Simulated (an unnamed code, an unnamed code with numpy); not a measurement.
# GaSb: band edges, effective masses and transport, part 2 of 2

Wanted: the gap, valleys, effective masses and constant-relaxation-time transport of GaSb.

unnamed code; DFT r2SCAN, scalar-relativistic, plane waves, PAW; PAW set soft_1.

So far, gap on the ground-state mesh (eV): step 2 (a first look on a coarse mesh) 0.554; step 3 (relaxing cell and atoms, k-mesh 8×8×8, smearing width 0.02 eV) 0.416. The relaxed cell has a = 6.133 Å (conventional setting).

## 6. Search between mesh points

An extremum need not lie on a mesh point. Small steps around each candidate give slope and curvature, and a Newton step moves towards the true extremum.

The input, input.yaml:

```yaml
crystal:
  lattice:
    - [0.0, 3.0664656361, 3.0664656361]
    - [3.0664656361, 0.0, 3.0664656361]
    - [3.0664656361, 3.0664656361, 0.0]
  atoms:
    - { symbol: Sb, position: [0.0, 0.0, 0.0] }
    - { symbol: Ga, position: [0.25, 0.25, 0.25] }
kpoints:
  mp_grid: { grid: [8, 8, 8] }
hamiltonian:
  xc: r2scan
  pseudopotentials: { kind: paw, paw: { folder: soft_1 } }
scf:
  occupations: { method: gaussian, width: 0.01 }
  n_extra_bands: 8
output:
  eigenvalues: true
  eigenstates:
    kpoints:
      - [0.0, 0.4375, 0.4375]
      - [0.0, 0.464563294, 0.464563294]
      - [0.027063294, 0.4375, 0.464563294]
      - [0.027063294, 0.464563294, 0.4375]
      - [0.019136639, 0.456636639, 0.475773277]
      - [-0.019136639, 0.456636639, 0.4375]
      - [0.019136639, 0.475773277, 0.456636639]
      - [-0.019136639, 0.4375, 0.456636639]
      - [0.038273277, 0.456636639, 0.456636639]
      - [0.0, 0.418363361, 0.456636639]
      - [0.0, 0.410436706, 0.410436706]
      - [-0.027063294, 0.4375, 0.410436706]
      - [-0.027063294, 0.410436706, 0.4375]
      - [-0.019136639, 0.418363361, 0.399226723]
      - [0.019136639, 0.418363361, 0.4375]
      - [-0.019136639, 0.399226723, 0.418363361]
      - [0.019136639, 0.4375, 0.418363361]
      - [-0.038273277, 0.418363361, 0.418363361]
      - [0.0, 0.456636639, 0.418363361]
checkpoint:
  read: start.run
  write: ck
  compress: false
  write_wavefunctions: false
  write_every: 100000
```

Run with:

```console
$ dft run input.yaml --threads 4 --pin off --max-ram 9216MiB --backend cpu --events-out ev --progress --plain --runs-dir out
```

Numbers of over 12 decimals in the logs are rounded to 6 here.

What it wrote:

```text
[...]
Crystal: 2 atoms, lattice volume = 57.669 Å³
Basis set: ecut = 500 eV, 1459 PW (Γ), exchange–correlation on 128×128×128 points (64 copies of the dense FFT grid, shifted against one another)
Bands: 22, of which v1, the nominal top of the filled ones, is band 14 counted from 1 (13 counted from 0)
Symmetry: 24 space group operations
[...]
k-points: 29 of 512 (time reversal used)
[...]
SCF iter   3: F=-10289.934663 eV  HF=-10289.934663 eV  |F-HF|=7.28e-11  |Δ(HF+E_count)|=  7.64e-11  Δρ=4.86e-7  dr2=8.31e-11  dr2_τ=5.66e-12  ethr=1.00e-12  ⟨swp⟩=1.0  Hψ=1533  notcnv=0
SCF 1 converged in 3 iterations: F = -10289.934663 eV  dr2 = 8.31e-11
[...]
SCF converged after 3 iterations
Free energy (F): -10289.934663 eV
[...]
Internal energy: -10289.934663 eV  (E = F + TS)
E sigma→0 (E₀):  -10289.934663 eV
Fermi energy:    7.746091 eV
[...]
--- Band table (eV; the first three rows and the last of 29) ---
  k-point 0: bands = [... 10 lower, -4.3352, 7.5382, 7.5382, 7.5382, 7.9538, 10.5351, 10.5351, 10.5351, ... 4 higher]
  k-point 1: bands = [... 10 lower, -4.1675, 5.5797, 7.2778, 7.2778, 8.8500, 10.8951, 10.8951, 11.2657, ... 4 higher]
  k-point 2: bands = [... 10 lower, -3.6903, 3.4604, 6.8121, 6.8121, 8.6275, 11.4416, 11.4416, 13.1637, ... 4 higher]
  k-point 28: bands = [... 10 lower, -1.7160, 0.6865, 4.0989, 4.3271, 11.5389, 12.1676, 12.3478, 12.6567, ... 4 higher]
```

It took 5.5 s on 4 threads of AMD EPYC (Zen 3), shared host; peak memory 0.51 GiB; 18 s of CPU time.

## 7. Search between mesh points

input.yaml, the sections that differ from step 6:

```yaml
output:
  eigenvalues: true
  eigenstates:
    kpoints:
      - [0.0, 0.412846868, 0.412846868]
      - [0.0, 0.421867966, 0.421867966]
      - [0.009021098, 0.412846868, 0.421867966]
      - [0.009021098, 0.421867966, 0.412846868]
      - [0.00637888, 0.419225748, 0.425604628]
      - [-0.00637888, 0.419225748, 0.412846868]
      - [0.00637888, 0.425604628, 0.419225748]
      - [-0.00637888, 0.412846868, 0.419225748]
      - [0.012757759, 0.419225748, 0.419225748]
      - [0.0, 0.406467989, 0.419225748]
      - [0.0, 0.40382577, 0.40382577]
      - [-0.009021098, 0.412846868, 0.40382577]
      - [-0.009021098, 0.40382577, 0.412846868]
      - [-0.00637888, 0.406467989, 0.400089109]
      - [0.00637888, 0.406467989, 0.412846868]
      - [-0.00637888, 0.400089109, 0.406467989]
      - [0.00637888, 0.412846868, 0.406467989]
      - [-0.012757759, 0.406467989, 0.406467989]
      - [0.0, 0.419225748, 0.406467989]
# crystal, kpoints, hamiltonian, scf, checkpoint: as in step 6
```

What it wrote:

```text
[...]
Crystal: 2 atoms, lattice volume = 57.669 Å³
Basis set: ecut = 500 eV, 1459 PW (Γ), exchange–correlation on 128×128×128 points (64 copies of the dense FFT grid, shifted against one another)
Bands: 22, of which v1, the nominal top of the filled ones, is band 14 counted from 1 (13 counted from 0)
Symmetry: 24 space group operations
[...]
k-points: 29 of 512 (time reversal used)
[...]
--- Band table (eV; the first three rows and the last of 29) ---
  k-point 0: bands = [... 10 lower, -4.3352, 7.5382, 7.5382, 7.5382, 7.9538, 10.5351, 10.5351, 10.5351, ... 4 higher]
  k-point 1: bands = [... 10 lower, -4.1675, 5.5797, 7.2778, 7.2778, 8.8500, 10.8951, 10.8951, 11.2657, ... 4 higher]
  k-point 2: bands = [... 10 lower, -3.6903, 3.4604, 6.8121, 6.8121, 8.6275, 11.4416, 11.4416, 13.1637, ... 4 higher]
  k-point 28: bands = [... 10 lower, -1.7160, 0.6865, 4.0989, 4.3271, 11.5389, 12.1676, 12.3478, 12.6567, ... 4 higher]
[key lines of the parts left out:]
SCF converged after 3 iterations
Free energy (F): -10289.934663 eV
Fermi energy:    7.746091 eV
```

The job ended after 5.7 s (4 threads; peak memory 0.5 GiB).

## 8. Curvature at the band edges

The curvature is taken from levels at small steps around each extremum, in 13 directions and at two step lengths.

input.yaml, the sections that differ from step 7:

```yaml
output:
  eigenvalues: true
  eigenstates:
    kpoints:
      - [0.0, 0.0, 0.0]
      - [0.0, 0.003904345, 0.003904345]
      - [0.003904345, 0.0, 0.003904345]
      - [0.003904345, 0.003904345, 0.0]
      - [0.002760789, 0.002760789, 0.005521578]
      - [-0.002760789, 0.002760789, 0.0]
      - [0.002760789, 0.005521578, 0.002760789]
      - [-0.002760789, 0.0, 0.002760789]
      [... 204 more points cut here ...]
# crystal, kpoints, hamiltonian, scf, checkpoint: as in step 7
```

What it wrote:

```text
[...]
Crystal: 2 atoms, lattice volume = 57.669 Å³
Basis set: ecut = 500 eV, 1459 PW (Γ), exchange–correlation on 128×128×128 points (64 copies of the dense FFT grid, shifted against one another)
Bands: 22, of which v1, the nominal top of the filled ones, is band 14 counted from 1 (13 counted from 0)
Symmetry: 24 space group operations
[...]
k-points: 29 of 512 (time reversal used)
[...]
SCF iter   3: F=-10289.934663 eV  HF=-10289.934663 eV  |F-HF|=7.28e-11  |Δ(HF+E_count)|=  7.64e-11  Δρ=4.86e-7  dr2=8.31e-11  dr2_τ=5.66e-12  ethr=1.00e-12  ⟨swp⟩=1.0  Hψ=1533  notcnv=0
SCF 1 converged in 3 iterations: F = -10289.934663 eV  dr2 = 8.31e-11
[...]
SCF converged after 3 iterations
Free energy (F): -10289.934663 eV
[...]
Internal energy: -10289.934663 eV  (E = F + TS)
E sigma→0 (E₀):  -10289.934663 eV
Fermi energy:    7.746091 eV
[...]
--- Band table (eV; the first three rows and the last of 29) ---
  k-point 0: bands = [... 10 lower, -4.3352, 7.5382, 7.5382, 7.5382, 7.9538, 10.5351, 10.5351, 10.5351, ... 4 higher]
  k-point 1: bands = [... 10 lower, -4.1675, 5.5797, 7.2778, 7.2778, 8.8500, 10.8951, 10.8951, 11.2657, ... 4 higher]
  k-point 2: bands = [... 10 lower, -3.6903, 3.4604, 6.8121, 6.8121, 8.6275, 11.4416, 11.4416, 13.1637, ... 4 higher]
  k-point 28: bands = [... 10 lower, -1.7160, 0.6865, 4.0989, 4.3271, 11.5389, 12.1676, 12.3478, 12.6567, ... 4 higher]
```

Run time: 18 s. Hardware: 4 threads; peak memory 0.55 GiB.

Numbers from this step:

```
gap                             : 0.4156 eV
least direct gap at the extrema : 0.4156 eV
```

Principal masses from central differences at 0.008 and 0.03 1/Å; none where several bands meet, where no mass tensor could be fitted or where the gap at the point is too small for a parabola. Band extrema:

| band | point | k1 | k2 | k3 | valleys in the zone | degeneracy | E - E_VBM (eV) | direct gap there (eV) | m1 (m_e) | m2 (m_e) | m3 (m_e) | DOS mass of one valley (m_e) | conductivity mass (m_e) | non-parabolicity (1/eV) |
| --- | --- | --- | --- | --- | --- | --- | --- | --- | --- | --- | --- | --- | --- | --- |
| conduction | Γ | 0 | 0 | 0 | 1 | 1 | 0.4156 | 0.4156 | 0.0229 | 0.0229 | 0.0229 | 0.0229 | 0.0229 | 2.4 |
| conduction | L | 0 | 0 | -0.5 | 4 | 1 | 0.6837 | 1.883 | 0.0873 | 0.0873 | 1.68 | 0.234 | 0.128 | 0.51 |
| conduction | Γ-X 0.83 | 0 | 0.4134 | 0.4134 | 6 | 1 | 1.098 | 3.646 | 0.195 | 0.195 | 1.24 | 0.362 | 0.271 | - |
| valence | Γ | 0 | 0 | 0 | 1 | 3 | 0 | 0.4156 | - | - | - | - | - | - |

Cartesian directions of the cell. Directional masses, by row:

| band | point | branch from the edge | offset from the edge (eV) | m along 100 (m_e) | m along 010 (m_e) | m along 001 (m_e) | m along 110 (m_e) | m along 101 (m_e) | m along 011 (m_e) | m along 111 (m_e) |
| --- | --- | --- | --- | --- | --- | --- | --- | --- | --- | --- |
| conduction | Γ | 1 | 0 | 0.0229 | 0.0229 | 0.0229 | 0.0229 | 0.0229 | 0.0229 | 0.023 |
| conduction | L | 1 | 0 | 0.128 | 0.128 | 0.128 | 0.237 | 0.0874 | 0.0874 | 0.0976 |
| conduction | Γ-X 0.83 | 1 | 0 | 1.24 | 0.195 | 0.195 | 0.337 | 0.337 | 0.195 | 0.272 |
| valence | Γ | 1 | 0 | 0.261 | 0.261 | 0.261 | 1.78 | 1.78 | 1.78 | 0.606 |
| valence | Γ | 2 | 0 | 0.261 | 0.261 | 0.261 | 0.261 | 0.261 | 0.261 | 0.606 |
| valence | Γ | 3 | 0 | 0.0225 | 0.0225 | 0.0225 | 0.021 | 0.021 | 0.021 | 0.0206 |

Band alignment, in eV, zero at the valence-band maximum:

|  | energy (eV) |
| --- | --- |
| conduction Γ | 0.42 |
| conduction L | 0.68 |
| conduction Γ-X 0.83 | 1.10 |
| valence Γ | 0.00 |
| valence Γ | 0.00 |
| valence Γ | 0.00 |

The refined gap is 0.416 eV, within a few meV of the value on the ground-state mesh. The valence top is threefold here, which spin–orbit coupling would split.

## 9. Boltzmann transport at constant relaxation time

Boltzmann transport with one relaxation time: doping only moves the chemical potential, and τ drops out of the Seebeck and Hall coefficients.

This step: DFT r2SCAN, scalar-relativistic, plane waves, PAW; PAW set soft_1 (unnamed code with numpy post-processing).

This step gave:

```yaml
hole_density_of_states_mass_at_300_k: 0.82 m_e, all valleys
electron_density_of_states_mass_at_300_k: 0.0449 m_e, all valleys; rough where light
gap_used: 0.4156 eV
```

Rigid bands, constant relaxation time; rows that the mesh does not resolve are left out; x, y and z agree. Transport, by row:

| T (K) | doping (cm^-3, + holes) | mu - E_VBM (eV) | S x (uV/K) | sigma/tau x (1/(Ω m s)) | kappa_e/tau x (W/(m K s)) | S² sigma/tau x (W/(m K² s)) | R_H, B along z (cm³/C) | Lorenz number (1e-8 V²/K²) | conductivity mass (m_e) | minority/majority carriers | mean S with tau ~ 1/DOS (uV/K) |
| --- | --- | --- | --- | --- | --- | --- | --- | --- | --- | --- | --- |
| 300 | -1.00e21 | 1.146 | -29.8 | 1.44e20 | 1.06e15 | 1.28e11 | -0.0051 | 2.45 | 0.195 | 1.00e-21 | 16.8 |
| 300 | -3.00e20 | 0.9193 | -38.6 | 5.61e19 | 3.94e14 | 8.35e10 | -0.0179 | 2.34 | 0.151 | 2.20e-17 | -18.2 |
| 300 | -1.00e20 | 0.7936 | -73.7 | 2.21e19 | 1.49e14 | 1.20e11 | -0.0586 | 2.25 | 0.128 | 8.70e-15 | -22.9 |
| 300 | 1.00e17 | 0.1351 | 691.6 | 8.49e15 | 6.15e10 | 4.06e9 | 89.2 | 2.41 | 0.332 | 4.60e-5 | 586.6 |
| 300 | 1.00e18 | 0.0751 | 494.2 | 8.51e16 | 5.88e11 | 2.08e10 | 8.92 | 2.3 | 0.331 | 4.50e-7 | 418 |
| 300 | 3.00e18 | 0.0457 | 400.6 | 2.57e17 | 1.77e12 | 4.12e10 | 2.96 | 2.3 | 0.329 | 4.90e-8 | 324.5 |
| 300 | 1.00e19 | 0.0111 | 300.8 | 8.70e17 | 6.01e12 | 7.87e10 | 0.87 | 2.3 | 0.324 | 3.80e-9 | 224.3 |
| 300 | 3.00e19 | -0.0261 | 217.6 | 2.70e18 | 1.83e13 | 1.28e11 | 0.272 | 2.26 | 0.314 | 3.00e-10 | 143.4 |
| 300 | 1.00e20 | -0.081 | 137.2 | 9.62e18 | 5.84e13 | 1.81e11 | 0.0716 | 2.02 | 0.293 | 1.10e-11 | 94.8 |
| 300 | 3.00e20 | -0.1655 | 66.1 | 3.00e19 | 1.94e14 | 1.31e11 | 0.02 | 2.15 | 0.281 | 1.40e-13 | 48.9 |
| 300 | 1.00e21 | -0.3591 | 27.1 | 8.69e19 | 6.30e14 | 6.37e10 | 0.00562 | 2.42 | 0.324 | 2.30e-17 | 11 |
| 600 | -1.00e21 | 1.129 | -54.7 | 1.41e20 | 2.09e15 | 4.21e11 | -0.00519 | 2.48 | 0.2 | 1.90e-11 | 14.6 |
| 600 | -3.00e20 | 0.9075 | -80.2 | 5.44e19 | 7.47e14 | 3.50e11 | -0.0181 | 2.29 | 0.156 | 4.70e-9 | -28 |
| 600 | -1.00e20 | 0.7729 | -129.6 | 2.10e19 | 2.84e14 | 3.54e11 | -0.0595 | 2.25 | 0.134 | 1.90e-7 | 6.7 |
| 600 | -3.00e19 | 0.673 | -177.2 | 7.55e18 | 1.28e14 | 2.37e11 | -0.225 | 2.81 | 0.112 | 4.40e-6 | 29 |
| 600 | -1.00e18 | 0.4344 | -263.3 | 4.50e17 | 1.09e13 | 3.12e10 | -6.86 | 4.04 | 0.0634 | 0.013 | -158.1 |
| 600 | 1.00e17 | 0.2973 | -101.8 | 6.02e16 | 1.16e13 | 6.24e8 | -34.9 | 32.2 | - | 0.47 | -342 |
| 600 | 1.00e18 | 0.2102 | 496.7 | 1.04e17 | 7.45e12 | 2.55e10 | 3.49 | 12 | 0.277 | 0.017 | -314.3 |
| 600 | 3.00e18 | 0.1536 | 484.6 | 2.85e17 | 5.39e12 | 6.69e10 | 2.22 | 3.15 | 0.297 | 0.0019 | 74.8 |
| 600 | 1.00e19 | 0.0896 | 392 | 9.43e17 | 1.09e13 | 1.45e11 | 0.703 | 1.93 | 0.299 | 1.70e-4 | 284.6 |
| 600 | 3.00e19 | 0.0276 | 300.1 | 2.85e18 | 3.10e13 | 2.56e11 | 0.231 | 1.82 | 0.297 | 1.70e-5 | 237.8 |
| 600 | 1.00e20 | -0.0516 | 201.3 | 9.66e18 | 1.05e14 | 3.92e11 | 0.0657 | 1.81 | 0.292 | 1.10e-6 | 156.4 |
| 600 | 3.00e20 | -0.1533 | 117.2 | 2.90e19 | 3.39e14 | 3.99e11 | 0.0202 | 1.95 | 0.291 | 5.00e-8 | 85.6 |
| 600 | 1.00e21 | -0.3514 | 56.6 | 8.60e19 | 1.20e15 | 2.75e11 | 0.00548 | 2.32 | 0.328 | 3.30e-10 | 27 |
| 900 | -1.00e21 | 1.106 | -81 | 1.36e20 | 2.96e15 | 8.91e11 | -0.00526 | 2.42 | 0.208 | 7.60e-8 | 4.4 |
| 900 | -3.00e20 | 0.8834 | -119.5 | 5.18e19 | 1.07e15 | 7.39e11 | -0.0185 | 2.3 | 0.163 | 4.50e-6 | -25.7 |
| 900 | -1.00e20 | 0.7368 | -176.5 | 1.98e19 | 4.12e14 | 6.16e11 | -0.0605 | 2.31 | 0.142 | 8.80e-5 | -4.4 |
| 900 | -3.00e19 | 0.6138 | -237 | 6.84e18 | 1.75e14 | 3.84e11 | -0.227 | 2.84 | 0.124 | 0.0014 | -28.9 |
| 900 | -1.00e19 | 0.5151 | -281.6 | 2.64e18 | 9.42e13 | 2.10e11 | -0.717 | 3.96 | 0.108 | 0.015 | -88.6 |
| 900 | -3.00e18 | 0.4234 | -298.6 | 1.04e18 | 7.79e13 | 9.31e10 | -1.96 | 8.28 | - | 0.14 | -155.9 |
| 900 | -1.00e18 | 0.3745 | -246.9 | 6.60e17 | 9.37e13 | 4.03e10 | -2.85 | 15.8 | - | 0.48 | -194.9 |
| 900 | -1.00e17 | 0.3487 | -176 | 5.45e17 | 1.06e14 | 1.69e10 | -3.01 | 21.6 | - | 0.93 | -216.4 |
| 900 | 1.00e17 | 0.3429 | -154.8 | 5.26e17 | 1.09e14 | 1.26e10 | -2.98 | 23 | - | 0.93 | -221 |
| 900 | 1.00e18 | 0.3175 | -41.3 | 4.74e17 | 1.18e14 | 8.09e8 | -2.5 | 27.6 | - | 0.49 | -239.6 |
| 900 | 3.00e18 | 0.2714 | 195.2 | 4.97e17 | 1.12e14 | 1.89e10 | -0.744 | 25.1 | - | 0.15 | -258.6 |
| 900 | 1.00e19 | 0.188 | 381.4 | 1.02e18 | 6.64e13 | 1.48e11 | 0.434 | 7.26 | 0.282 | 0.018 | -140.7 |
| 900 | 3.00e19 | 0.1001 | 339 | 2.85e18 | 6.19e13 | 3.28e11 | 0.205 | 2.41 | 0.297 | 0.002 | 145.3 |
| 900 | 1.00e20 | -0.0068 | 244.1 | 9.45e18 | 1.55e14 | 5.63e11 | 0.0623 | 1.82 | 0.298 | 1.50e-4 | 183 |
| 900 | 3.00e20 | -0.1294 | 157.3 | 2.79e19 | 4.77e14 | 6.91e11 | 0.0198 | 1.9 | 0.303 | 1.00e-5 | 115.1 |
| 900 | 1.00e21 | -0.3387 | 84.2 | 8.45e19 | 1.67e15 | 6.00e11 | 0.00542 | 2.2 | 0.333 | 2.10e-7 | 45.2 |

Mean of the diagonal. Table of Seebeck coefficient by p-type doping:

| p-type doping (cm^-3) | 300 K (μV/K) | 600 K (μV/K) | 900 K (μV/K) |
| --- | --- | --- | --- |
| 1.0e17 | 692 | -102 | -155 |
| 1.0e18 | 494 | 497 | -41.3 |
| 3.0e18 | 401 | 485 | 195 |
| 1.0e19 | 301 | 392 | 381 |
| 3.0e19 | 218 | 300 | 339 |
| 1.0e20 | 137 | 201 | 244 |
| 3.0e20 | 66.1 | 117 | 157 |
| 1.0e21 | 27.1 | 56.6 | 84.2 |

The density of states has structure finer than the step of the table below, so its rows give means over 0.1 eV, whole bins alone (the curve runs from -1.5 to 1.9 eV). Peaks (eV: height): -1.46: 1.47, -1.28: 1.45.

Table of density of states by energy, zero at the valence-band maximum; means over each step:

| energy (eV) | density of states (states/eV/cell) |
| --- | --- |
| -1.4 | 1.34 |
| -1.3 | 1.31 |
| -1.2 | 1.22 |
| -1.1 | 0.932 |
| -1.0 | 0.775 |
| -0.9 | 0.657 |
| -0.8 | 0.554 |
| -0.7 | 0.475 |
| -0.6 | 0.408 |
| -0.5 | 0.353 |
| -0.4 | 0.291 |
| -0.3 | 0.228 |
| -0.2 | 0.171 |
| -0.1 | 0.128 |
| 0.0 | 0.0188 |
| 0.1 | 0 |
| 0.2 | 0 |
| 0.3 | 0 |
| 0.4 | 2.0e-4 |
| 0.5 | 0.00105 |
| 0.6 | 0.00200 |
| 0.7 | 0.0238 |
| 0.8 | 0.0729 |
| 0.9 | 0.106 |
| 1.0 | 0.139 |
| 1.1 | 0.224 |
| 1.2 | 0.402 |
| 1.3 | 0.561 |
| 1.4 | 0.699 |
| 1.5 | 0.847 |
| 1.6 | 1.01 |
| 1.7 | 1.18 |
| 1.8 | 1.39 |

The hot, lightly doped rows show conduction by both carriers. Its onset is set by the gap, which a semilocal level does not get right.

Settings: bands on 16×16×16 points, 940 star functions (5 a point), sums on 99×99×99; no shift of the gap.

The thermal density-of-states mass of electrons, 0.045 mₑ, differs from 0.023 mₑ from the curvature and the valley count: the sum on the mesh is rough for so light a band.

## 10. Outcome

```json
{
 "gap": "0.416 eV, direct",
 "valence-band maximum": "Γ",
 "conduction-band minimum": "Γ",
 "electron masses (mₑ)": "0.0229, 0.0229, 0.0229",
 "hole masses along [100], from the top branch down (mₑ)": "0.261, 0.261, 0.0225",
 "hole masses along [111], from the top branch down (mₑ)": "0.606, 0.606, 0.0206",
 "Seebeck coefficient at 300 K, p-type 1e19 cm⁻³ (x, y, z)": "301, 301, 301 µV/K"
}
```

GaSb has a direct gap of 0.42 eV at this level, from Γ to Γ, with conductivity masses of 0.023 mₑ (from the curvature) for electrons and 0.33 mₑ (thermal average) for holes. The conduction valley is nearly isotropic. It turns non-parabolic quickly (2.4 per eV), so the mass rises with filling. The valence top is 3-fold degenerate, so holes have several branches whose masses depend on direction. Spin–orbit coupling, left out here, would split a branch off, which lowers the hole density of states and the p-type Seebeck coefficient. At 1e20 cm⁻³ and 300 K the power factor over τ is larger for holes, by a factor of 1.5; equal relaxation times are assumed, which favours heavy bands. At low doping and high temperature, carriers excited across this gap cut the Seebeck coefficient and raise the Lorenz number. In a two-band k·p picture mₑ/m* = 1 + E_P/E_g, which gives a Kane energy of 18 eV: the mass scales with the gap, so a level that opens the gap makes the electrons heavier. Between 1e17 and 1e18 cm⁻³ the Seebeck coefficient of holes falls by 197 µV/K, the (k/e) ln 10 = 198 µV/K a decade of a non-degenerate gas. At 300 K and 1e18 cm⁻³ the holes give a Lorenz number of 2.30e-8 V²/K², against 1.86e-8 for one parabolic band: non-parabolic or further bands raise it, and so does an edge that the interpolation resolves poorly, so the value is rough. Semilocal functionals usually give gaps that are too small, and light masses that are too light along with them. Spin–orbit coupling is left out, which can shift and split bands of the heavier elements. The PAW files were made for PBE, whichever functional acts on the valence electrons.

[Launcher and loader lines and one remark on files are left out of these logs.]

[Logs are printed without paths, hosts, clocks, repeated set-up lines and the standing remarks that a program may print on its own settings, such as how far it seeks lower states.]

[Hosts, paths, dates, database ids (printed as entryN), source tags and the programs' standing remarks are cut or masked in the printed files.]
